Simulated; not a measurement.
## Stack of 1T-CoCl2 under 1T-VTe2, shifted by two thirds of the diagonal in a perpendicular field

The cell holds 6 atoms: 2 Cl, 1 Co, 2 Te and 1 V. Its edges and angles: a = 3.503 Å, b = 3.503 Å, c = 27.810 Å, α = 90.0°, β = 90.0°, γ = 120.0°. Regions: layer 1: 1T-CoCl2, 3 atoms (2 Cl and 1 Co); layer 2: 1T-VTe2, 3 atoms (2 Te and 1 V). Vacuum lies along c.

```xyz
6
Lattice="3.5029 0.0000 0.0000 -1.7515 3.0336 0.0000 0.0000 0.0000 27.8100" Properties=species:S:1:pos:R:3
Cl    1.7515    1.0112    9.0000
Co    0.0000    0.0000   10.3125
Cl    0.0000    2.0224   11.6313
Te    0.0000    2.0224   15.2393
V     1.7515    1.0112   17.0231
Te    0.0000    0.0000   18.8100
```

| Item | Value |
| --- | --- |
| method | plane-wave DFT, PBEsol+U-D3(BJ), built-in PAW (and 2 further levels or steps) |
| program | unnamed code |
| settings of one run | cutoff 420 eV, 18×18×1 k-mesh, smearing width 0.02585 eV, collinear spin, 2 layers, stack of 1T-CoCl2 under 1T-VTe2, shifted by two thirds of the diagonal, PAW set soft 2, Hubbard terms Co d U_eff 3 eV; V d U_eff 2 eV, starting moments 0.14 2.56 0.13 -0.12 1.7 -0.12 μB |
| cost | 10 runs, 2 h in all on 4 threads of Arm Neoverse V1, shared host (the runs of this entry) |
| notes | The run is spin-polarised, with a total moment of 4.56 μB a cell (absolute 5.34). The program’s warnings: dispersion switch in reach, filled band counts differ across k points and stability check not made. There is no gap over 0.03 eV, with or without the field. Spin-orbit coupling is left out, which matters for the bands of elements this heavy. |
| gap without field | none |
| work function, upper face | 4.78 eV |
| step between the vacuum levels | -0.237 eV |
| equivalent conductor thickness, atoms held | 11.8 Å |
| equivalent conductor thickness, atoms relaxed | 11.9 Å |

The induced dipole equals that of a perfect conductor 11.84 Å thick, while the outer atoms lie 9.81 Å apart. The two faces differ: the vacuum level above lies 0.24 eV lower than the one below.

[Logs are printed without paths, hosts, clocks, repeated set-up lines and the standing remarks that a program may print on its own settings, such as how far it seeks lower states.]

[Hosts, paths, dates, database ids (printed as entryN), source tags and the programs' standing remarks are cut or masked in the printed files.]

[Maps of the electrostatic potential energy from the program leave out the sawtooth potential of an applied field or a dipole correction, so their vacuum need not be flat; planar profiles and work functions include it.]
